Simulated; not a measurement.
**TiTe2 (model cell, started as fluorite): phonon inputs changed**

Aim: a phonon run on TiTe2 (model cell, started as fluorite) at the usual settings, then tests of other inputs against it.

Calculated with an electronic-structure code; DFT r2SCAN, scalar-relativistic, plane waves, PAW.

The structure was built from a prototype and need not be the compound's stable phase.

## (1) The starting structure

The structure is cubic, space group Fm-3m (No. 225). Conventional cell: a = 6.880 Å, b = 6.880 Å, c = 6.880 Å, α = 90.00°, β = 90.00°, γ = 90.00°. Nearest to Ti lie 8 Te at 2.98 Å. Nearest to Te lie 4 Ti at 2.98 Å. Farther neighbours and most contacts between anions are not listed.

## (2) Linear response at the zone centre

The cell comes from relaxations at this level that are not shown. The zone centre is the only wavevector solved here; it holds the modes that light can see, as far as symmetry allows. No field response is asked, since the mesh shows no gap.

Input file input.yaml:

```yaml
crystal:
  lattice:
    - [0.0, 3.4400338818, 3.4400338818]
    - [3.4400338818, 0.0, 3.4400338818]
    - [3.4400338818, 3.4400338818, 0.0]
  atoms:
    - { symbol: Ti, position: [0.0, 0.0, 0.0] }
    - { symbol: Te, position: [0.25, 0.25, 0.25] }
    - { symbol: Te, position: [0.75, 0.75, 0.75] }
kpoints:
  mp_grid: { grid: [12, 12, 12] }
hamiltonian:
  xc: r2scan
scf:
  occupations: { method: methfessel_paxton, width: 0.15 }
output:
  eigenvalues: true
phonons:
  method: dfpt
```

Run with:

```sh
$ dft run input.yaml --threads 4 --pin off --max-ram 7168MiB --backend cpu --events-out ev --progress --plain --runs-dir out
```

Numbers of over 12 decimals in the logs are rounded to 6 here.

The log of the run:

```text
Engine: dft, aarch64-unknown-linux-gnu
Pseudopotentials: kind: paw
Pseudopotential: Ti, paw, valence charge 12, recommended cutoff 500 eV (meta_gga), Ti.paw
Pseudopotential: Te, paw, valence charge 16, recommended cutoff 500 eV (meta_gga), Te.paw
Functional definition: r2SCAN
  parameter k0 = 0.174
  parameter k1 = 0.065
  parameter a1 = 4.9479
  exchange = r2scan_x(k0 = k0, k1 = k1, a1 = a1)
  correlation = r2scan_c
Crystal: 3 atoms, lattice volume = 81.418 Å³
Basis set: ecut = 500 eV, 2085 PW (Γ), exchange–correlation on 180×180×180 points (125 copies of the dense FFT grid, shifted against one another)
Bands: 27, of which v1, the nominal top of the filled ones, is band 22 counted from 1 (21 counted from 0)
Symmetry: 48 space group operations
k-points: 280 of 1728 (irreducible under 4 space group operations, time reversal used)
Non-local potential: Ti, projectors of the file, l = 0: 3, l = 1: 2, l = 2: 3, l = 3: 1
Non-local potential: Te, projectors of the file, l = 0: 2, l = 1: 2, l = 2: 2, l = 3: 2
PAW form: soft (Blöchl's): semilocal exchange-correlation on the pseudo side does not see the compensation charge
PAW frozen core: Ti, regenerated for the run's functional (the file was generated under x = pbe(κ = 0.804, μ = 0.219515), c = pbe(β = 0.066725))
PAW frozen core: Te, regenerated for the run's functional (the file was generated under x = pbe(κ = 0.804, μ = 0.219515), c = pbe(β = 0.066725))
PAW one-centre angular grid: Ti, 590 points (default); XC on 160 Gauss nodes
PAW one-centre angular grid: Te, 590 points (default); XC on 160 Gauss nodes
Initial density: superposition of atomic densities (neutral atoms: chi_scale 0, normalization atom), corrected by the library's trained network
Initial wavefunctions: pseudopotential atomic-orbital guess
Functional: x = r2scan, c = r2scan; τ floored in thin density (d = 2e-4 eV/Å³)
SCF iter   1: F=—  HF=-16495.108275 eV  |F-HF|=—  |Δ(HF+E_count)|=         —  Δρ=2.00e-2  dr2=6.01e-1  dr2_τ=2.29e-2  ethr=1.77e-3  ⟨swp⟩=5.6  Hψ=32920  notcnv=0
preconditioner: auto → LDOS  [metal: Δε(μ)=0.010 eV  Ē_g=6.805 eV  σ=0.150 eV  W_gap=0.05  n_scr=14 (ndim 8)  ℏωp=16.5 eV  f_vac=0.044  D(μ)=4.08/eV (n_scr^D=26)  β→1.0]
SCF iter   2: F=—  HF=-16495.104628 eV  |F-HF|=—  |Δ(HF+E_count)|=   3.65e-3  S|Δr|=    0.00e0  Δρ=9.58e-3  dr2=9.03e-2  dr2_τ=1.60e-2  ethr=1.37e-3  ⟨swp⟩=2.3  Hψ=11186  notcnv=0
SCF iter   3: F=—  HF=-16495.107630 eV  |F-HF|=—  |Δ(HF+E_count)|=   3.00e-3  S|Δr|=    0.00e0  Δρ=3.88e-3  dr2=2.26e-2  dr2_τ=2.42e-4  ethr=2.05e-4  ⟨swp⟩=2.1  Hψ=10444  notcnv=0
SCF iter   4: F=—  HF=-16495.106818 eV  |F-HF|=—  |Δ(HF+E_count)|=   8.12e-4  S|Δr|=    0.00e0  Δρ=8.20e-4  dr2=5.10e-4  dr2_τ=8.37e-6  ethr=5.13e-5  ⟨swp⟩=1.1  Hψ=7726  notcnv=0
SCF iter   5: F=—  HF=-16495.106680 eV  |F-HF|=—  |Δ(HF+E_count)|=   1.38e-4  S|Δr|=    0.00e0  Δρ=3.23e-4  dr2=1.86e-4  dr2_τ=5.23e-6  ethr=1.16e-6  ⟨swp⟩=2.0  Hψ=14215  notcnv=0
SCF iter   6: F=—  HF=-16495.106681 eV  |F-HF|=—  |Δ(HF+E_count)|=   1.70e-7  S|Δr|=    0.00e0  Δρ=1.25e-4  dr2=1.81e-5  dr2_τ=1.07e-6  ethr=4.23e-7  ⟨swp⟩=2.0  Hψ=9113  notcnv=0
SCF iter   7: F=—  HF=-16495.106683 eV  |F-HF|=—  |Δ(HF+E_count)|=   2.84e-6  S|Δr|=    0.00e0  Δρ=9.54e-5  dr2=1.20e-5  dr2_τ=1.39e-7  ethr=4.12e-8  ⟨swp⟩=1.0  Hψ=7560  notcnv=0
SCF iter   8: F=—  HF=-16495.106686 eV  |F-HF|=—  |Δ(HF+E_count)|=   2.57e-6  S|Δr|=    0.00e0  Δρ=2.76e-5  dr2=1.13e-6  dr2_τ=8.68e-9  ethr=2.73e-8  ⟨swp⟩=1.3  Hψ=7633  notcnv=0
SCF iter   9: F=—  HF=-16495.106682 eV  |F-HF|=—  |Δ(HF+E_count)|=   3.72e-6  S|Δr|=    0.00e0  Δρ=6.91e-7  dr2=5.61e-10  dr2_τ=1.74e-10  ethr=2.56e-9  ⟨swp⟩=1.6  Hψ=7783  notcnv=0
SCF iter  10: F=—  HF=-16495.106682 eV  |F-HF|=—  |Δ(HF+E_count)|=   2.96e-9  S|Δr|=    0.00e0  Δρ=3.32e-7  dr2=8.41e-11  dr2_τ=8.71e-12  ethr=1.27e-12  ⟨swp⟩=3.0  Hψ=15561  notcnv=0
SCF iter  11: F=-16495.106682 eV  HF=-16495.106682 eV  |F-HF|=3.64e-12  |Δ(HF+E_count)|=  3.64e-12  S|Δr|=    0.00e0  Δρ=5.05e-8  dr2=1.62e-12  dr2_τ=4.13e-13  ethr=1.00e-12  ⟨swp⟩=5.0  Hψ=34265  notcnv=0
SCF 1 converged in 11 iterations: F = -16495.106682 eV  dr2 = 1.62e-12
  greatest PAW one-centre occupation: 1.001 electrons in one spin orbital (limit 2), on the Ti atom at site 0 (counted from 0), in its partial waves of l = 1
DFPT response loops at Γ: preconditioner auto → Kerker (q_TF=auto, 2.462 Å⁻¹) (partly filled bands, converged f_vac=0.051); β = 1.00, the filter's whole step (`scf.mixing.beta` (0.50) is not read by the response loops under this deck's `scf.mixing.preconditioner`; to damp them name `kerker` or `kerker_dos`, under which they read `scf.mixing.beta`, and type it under 1.00, their step now; both keys bind the ground state too); Broyden in place of MSR1
SCF converged after 11 iterations
Stability not checked: this state was not tested for a lower state beside it, because cold or Methfessel-Paxton smearing, or corrected tetrahedra, fill the levels in a way that the test cannot read (fill_not_monotonic; see scf.lower_state_search)
Free energy (F): -16495.106682 eV
Harris-Foulkes:  -16495.106682 eV  (|F-HF|=3.64e-12)
Internal energy: -16495.104713 eV  (E = F + TS)
E sigma→0 (E₀):  -16495.106190 eV
Entropy (-TS):   -0.001970 eV (-0.657 meV/atom)
Fermi energy:    10.836693 eV
--- Per-component energies (eV) ---
  E_band       = -705.115228
  E_kinetic    = 632.412315
  E_local      = -3345.078739  (includes V_loc(G=0)·N_el)
  E_nonlocal   = -611.568185
  E_hartree    = 1957.976933
  E_xc         = -323.383755
  E_vxc        = -356.158444  (∫ρ·V_xc dr)
  E_paw        = -10429.942444  (= ΣΔE_a)
  E_vpaw       = -963.341906  (= ΣTr[D̂ρ^β])
  E_aug_tail   = 0.000011  (compensation charges beyond the density's cutoff)
  E_vtau       = 22.665772  (kinetic-family band-sum trace: ∫τ·v_τ [+ j·A + Jᵃ·Aᵃ] dr)
  E_ewald      = -4375.837101
  E_core_change = 0.316254  (= ΣΔE_core)
  E_smearing   = -0.001970  (= −TS)
  E_closure    = 0.000000  (closes the sum)
  Σ components = -16495.106682   (vs F -16495.106682, Δ=0.00e0)
--- Band table (eV; the first three rows and the last of 280) ---
  k-point 0: bands = [... 18 lower, 6.1704, 10.3758, 10.3758, 10.3758, 10.7379, 10.7379, 12.8522, 12.8522, ... 1 higher]
  k-point 1: bands = [... 18 lower, 6.3062, 10.0025, 10.0025, 10.0954, 10.9942, 10.9942, 12.5742, 12.7754, ... 1 higher]
  k-point 2: bands = [... 18 lower, 6.6528, 9.4640, 9.4640, 9.4713, 11.1669, 11.1669, 12.1452, 12.7088, ... 1 higher]
  k-point 279: bands = [... 18 lower, 7.6989, 7.6989, 9.5062, 11.0104, 11.2358, 11.8802, 11.8802, 12.0454, ... 1 higher]
--- Phonons (Γ-DFPT): 2 representative perturbations + reference, on 280 of 1728 k-points (Σ response iterations 17) ---
  k mesh reduced under 4 symmetry operations, with k and −k counted as one. Each operation leaves every solved perturbation unchanged. A smaller set is not considered because the functional reads the kinetic-energy density
  ASR residual: 1.074e-3 → 0.000e0 eV/Å²; symmetrization residual: 2.122e-5 eV/Å²
  ASR residual per site (eV/Å²): 1.07e-3 2.67e-5 2.67e-5
  Γ frequencies (cm⁻¹): 0.00 0.00 0.00 109.12 109.12 109.12 142.97 142.97 142.97
  non-analytic LO–TO correction: not included (Born effective charges unavailable; polar crystals: no LO–TO splitting at Γ)
```

Elapsed: 6.3 min, on 4 threads of Arm Neoverse N1, shared host; peak memory 3.6 GiB; 25 min of CPU time.

This step gave:

```yaml
volume_per_atom: 27.14 Å³
gap_on_the_k_mesh: 0 eV
sum_rule_residual_before_enforcement: 0.001074 eV/Å²
point_group: m-3m
highest_optical_mode_at_the_zone_centre_no_lo_to_term: 143.0 cm⁻¹
lowest_optical_zone_centre_mode: 109.1 cm⁻¹
```

Patterns of degenerate modes are one choice out of their space. The modes at Γ (shares of kinetic energy by element, %):

```csv
mode,frequency (cm⁻¹),symmetry,Ti %,Te %
1,0.0,acoustic,16,84
2,0.0,acoustic,16,84
3,0.0,acoustic,16,84
4,109.1,T2g,0,100
5,109.1,T2g,0,100
6,109.1,T2g,0,100
7,143.0,T1u,84,16
8,143.0,T1u,84,16
9,143.0,T1u,84,16
```

Displacements in mode 5 (109.1 cm⁻¹), the largest set to 1:
```
Ti1  0.00  0.00  0.00
Te2  1.00 -0.55  0.01
Te3 -1.00  0.55 -0.01
```

Displacements in mode 8 (143.0 cm⁻¹), the largest set to 1:
```
Ti1  0.00  0.00  1.00
Te2  0.00  0.00 -0.19
Te3  0.00  0.00 -0.19
```

Before it was imposed, the acoustic sum rule was missed by 0.0011 eV/Å². Small misses are needed for a sound result but don't prove that mesh and cutoff are converged. The lowest optical mode is real, 109 cm⁻¹.

## (3) Test: finite displacements in the unit cell alone

The change under test: finite displacements in the unit cell alone. Against the base run the input also has a cap on SCF iterations.

input.yaml, as its differences from that of step 2:

```diff
@@ -15,2 +15,3 @@
   occupations: { method: methfessel_paxton, width: 0.15 }
+  max_iter: 90
 output:
@@ -18,2 +19,2 @@
 phonons:
-  method: dfpt
+  method: fd
```

The log of the run:

```text
Error: invalid value for `phonons.supercell`: required by the finite-displacement method on a deck with neither qmesh nor qpoints — the diagonal repeat sets the real-space truncation of the force constants; set supercell: [n1, n2, n3], or qmesh: [n1, n2, n3] to solve the wavevectors of that mesh each in its own smallest supercell, or method: dfpt for the supercell-free response
```

Wall time 0.01 s (4 threads); peak memory 0.07 GiB.

The input was rejected at the start.

The program's message: “Error: invalid value for `phonons.supercell`: required by the finite-displacement method on a deck with neither qmesh nor qpoints — the diagonal repeat sets the real-space truncation of the force cons …”

The fault put into the input: finite displacements without a supercell.

## (4) Test: shifted k mesh

The change under test: shifted k mesh. A shifted mesh samples other points and can lower the symmetry. Against the base run the input also has a 2×2×2 q mesh.

input.yaml, the sections that differ from step 3:

```yaml
kpoints:
  mp_grid: { grid: [12, 12, 12], shift: [0.5, 0.5, 0.5] }
scf:
  occupations: { method: methfessel_paxton, width: 0.15 }
phonons:
  method: dfpt
  qmesh: [2, 2, 2]
  temperatures: { t_max: 1000, t_step: 50 }
  qpath:
    path:
      - [[0.0, 0.0, 0.0], [0.5, 0.0, 0.5], [0.625, 0.25, 0.625]]
      - [[0.375, 0.375, 0.75], [0.0, 0.0, 0.0], [0.5, 0.5, 0.5], [0.5, 0.25, 0.75], [0.5, 0.0, 0.5]]
    npoints: 10
# crystal, hamiltonian, output: as in step 3
```

The log of the run:

```text
Warning: crystal.symmetry: narrowed to the stabiliser of the k-point mesh — unitary ops 48 → 12; excluded 36 operations that carry a point of the 12×12×12 mesh (shift [0.5, 0.5, 0.5]) off the mesh (the run samples exactly the mesh kpoints.mp_grid names, as under crystal.symmetry.detect: false, and its converged state has the mesh's symmetry, not the crystal's; ε∞, the Born charges and the force constants of a linear  [...]
Warning: phonons: the dynamical matrix that this run interpolates holds no multipole term above the dipole-dipole one, and a site of this crystal is no centre of inversion, so its interpolated transverse optical and acoustic branches and sound speeds can stay off near Gamma, and the density of states and the thermodynamics with them. What a run solves at a wave vector of phonons.qpoints, Gamma apart, where the deck admits one, is free of this, and under fd what a larger phonons.supercell samples
Engine: dft, aarch64-unknown-linux-gnu
Pseudopotentials: kind: paw
Pseudopotential: Ti, paw, valence charge 12, recommended cutoff 500 eV (meta_gga), Ti.paw
Pseudopotential: Te, paw, valence charge 16, recommended cutoff 500 eV (meta_gga), Te.paw
Functional definition: r2SCAN
  parameter k0 = 0.174
  parameter k1 = 0.065
  parameter a1 = 4.9479
  exchange = r2scan_x(k0 = k0, k1 = k1, a1 = a1)
  correlation = r2scan_c
Crystal: 3 atoms, lattice volume = 81.418 Å³
Basis set: ecut = 500 eV, 2085 PW (Γ), exchange–correlation on 180×180×180 points (125 copies of the dense FFT grid, shifted against one another)
Bands: 27, of which v1, the nominal top of the filled ones, is band 22 counted from 1 (21 counted from 0)
Symmetry: 12 space group operations
k-points: 468 of 1728 (irreducible under 2 space group operations, time reversal used)
Non-local potential: Ti, projectors of the file, l = 0: 3, l = 1: 2, l = 2: 3, l = 3: 1
Non-local potential: Te, projectors of the file, l = 0: 2, l = 1: 2, l = 2: 2, l = 3: 2
PAW form: soft (Blöchl's): semilocal exchange-correlation on the pseudo side does not see the compensation charge
PAW frozen core: Ti, regenerated for the run's functional (the file was generated under x = pbe(κ = 0.804, μ = 0.219515), c = pbe(β = 0.066725))
PAW frozen core: Te, regenerated for the run's functional (the file was generated under x = pbe(κ = 0.804, μ = 0.219515), c = pbe(β = 0.066725))
PAW one-centre angular grid: Ti, 590 points (default); XC on 160 Gauss nodes
PAW one-centre angular grid: Te, 590 points (default); XC on 160 Gauss nodes
Initial density: superposition of atomic densities (neutral atoms: chi_scale 0, normalization atom), corrected by the library's trained network
Initial wavefunctions: pseudopotential atomic-orbital guess
Functional: x = r2scan, c = r2scan; τ floored in thin density (d = 2e-4 eV/Å³)
SCF iter   1: F=—  HF=-16495.109172 eV  |F-HF|=—  |Δ(HF+E_count)|=         —  Δρ=2.02e-2  dr2=6.13e-1  dr2_τ=2.33e-2  ethr=1.77e-3  ⟨swp⟩=5.6  Hψ=55047  notcnv=0
preconditioner: auto → LDOS  [metal: Δε(μ)=0.015 eV  Ē_g=6.792 eV  σ=0.150 eV  W_gap=0.09  n_scr=14 (ndim 8)  ℏωp=16.5 eV  f_vac=0.044  D(μ)=3.91/eV (n_scr^D=26)  β→1.0]
SCF iter   2: F=—  HF=-16495.106292 eV  |F-HF|=—  |Δ(HF+E_count)|=   2.88e-3  S|Δr|=    0.00e0  Δρ=1.02e-2  dr2=1.06e-1  dr2_τ=1.71e-2  ethr=1.39e-3  ⟨swp⟩=2.4  Hψ=18717  notcnv=0
SCF iter   3: F=—  HF=-16495.107679 eV  |F-HF|=—  |Δ(HF+E_count)|=   1.39e-3  S|Δr|=    0.00e0  Δρ=3.79e-3  dr2=2.09e-2  dr2_τ=2.21e-4  ethr=2.40e-4  ⟨swp⟩=2.2  Hψ=17447  notcnv=0
SCF iter   4: F=—  HF=-16495.107107 eV  |F-HF|=—  |Δ(HF+E_count)|=   5.72e-4  S|Δr|=    0.00e0  Δρ=7.46e-4  dr2=4.10e-4  dr2_τ=8.92e-6  ethr=4.76e-5  ⟨swp⟩=1.1  Hψ=12840  notcnv=0
SCF iter   5: F=—  HF=-16495.106976 eV  |F-HF|=—  |Δ(HF+E_count)|=   1.31e-4  S|Δr|=    0.00e0  Δρ=3.23e-4  dr2=1.86e-4  dr2_τ=4.64e-6  ethr=9.32e-7  ⟨swp⟩=2.0  Hψ=23742  notcnv=0
SCF iter   6: F=—  HF=-16495.106977 eV  |F-HF|=—  |Δ(HF+E_count)|=   1.36e-6  S|Δr|=    0.00e0  Δρ=1.32e-4  dr2=2.11e-5  dr2_τ=8.36e-7  ethr=4.23e-7  ⟨swp⟩=2.0  Hψ=15494  notcnv=0
SCF iter   7: F=—  HF=-16495.106976 eV  |F-HF|=—  |Δ(HF+E_count)|=   1.43e-6  S|Δr|=    0.00e0  Δρ=9.27e-5  dr2=1.27e-5  dr2_τ=1.52e-7  ethr=4.80e-8  ⟨swp⟩=2.0  Hψ=22397  notcnv=0
SCF iter   8: F=—  HF=-16495.106976 eV  |F-HF|=—  |Δ(HF+E_count)|=   2.63e-7  S|Δr|=    0.00e0  Δρ=2.18e-5  dr2=6.92e-7  dr2_τ=4.54e-9  ethr=2.89e-8  ⟨swp⟩=1.2  Hψ=12749  notcnv=0
SCF iter   9: F=—  HF=-16495.106975 eV  |F-HF|=—  |Δ(HF+E_count)|=   6.66e-7  S|Δr|=    0.00e0  Δρ=2.56e-6  dr2=9.95e-9  dr2_τ=7.10e-11  ethr=1.57e-9  ⟨swp⟩=1.5  Hψ=12929  notcnv=0
SCF iter  10: F=—  HF=-16495.106975 eV  |F-HF|=—  |Δ(HF+E_count)|=   2.23e-9  S|Δr|=    0.00e0  Δρ=3.46e-7  dr2=1.05e-10  dr2_τ=4.27e-12  ethr=2.26e-11  ⟨swp⟩=2.0  Hψ=15939  notcnv=0
SCF iter  11: F=-16495.106975 eV  HF=-16495.106975 eV  |F-HF|=1.46e-11  |Δ(HF+E_count)|=  4.00e-11  S|Δr|=    0.00e0  Δρ=7.14e-8  dr2=4.66e-12  dr2_τ=3.00e-13  ethr=1.00e-12  ⟨swp⟩=6.2  Hψ=56069  notcnv=0
SCF 1 converged in 11 iterations: F = -16495.106975 eV  dr2 = 4.66e-12
[...]
Symmetry: 48 space group operations
k-points: 72 of 1728
[...]
SCF 2 converged in 7 iterations: F = -16495.106684 eV  dr2 = 2.01e-12
phonons: the bands overlap, so this run is a metal and interpolates without the dipole-dipole term. If the crystal is really an insulator or semiconductor, its LO-TO splitting is missing
DFPT response loops at Γ: preconditioner auto → Kerker (q_TF=auto, 2.462 Å⁻¹) (partly filled bands, converged f_vac=0.051); β = 1.00, the filter's whole step (`scf.mixing.beta` (0.50) is not read by the response loops under this deck's `scf.mixing.preconditioner`; to damp them name `kerker` or `kerker_dos`, under which they read `scf.mixing.beta`, and type it under 1.00, their step now; both keys bind the ground state too); Broyden in place of MSR1
```

Run time: 5.7 min. Hardware: 4 threads; peak memory 5 GiB.

The run was cut off at the time limit after its SCF cycle had converged; no result of it is taken.

(Part 1 of 2 ends here.)

[Logs are printed without paths, hosts, clocks, repeated set-up lines and the standing remarks that a program may print on its own settings, such as how far it seeks lower states.]

[Hosts, paths, dates, database ids (printed as entryN), source tags and the programs' standing remarks are cut or masked in the printed files.]
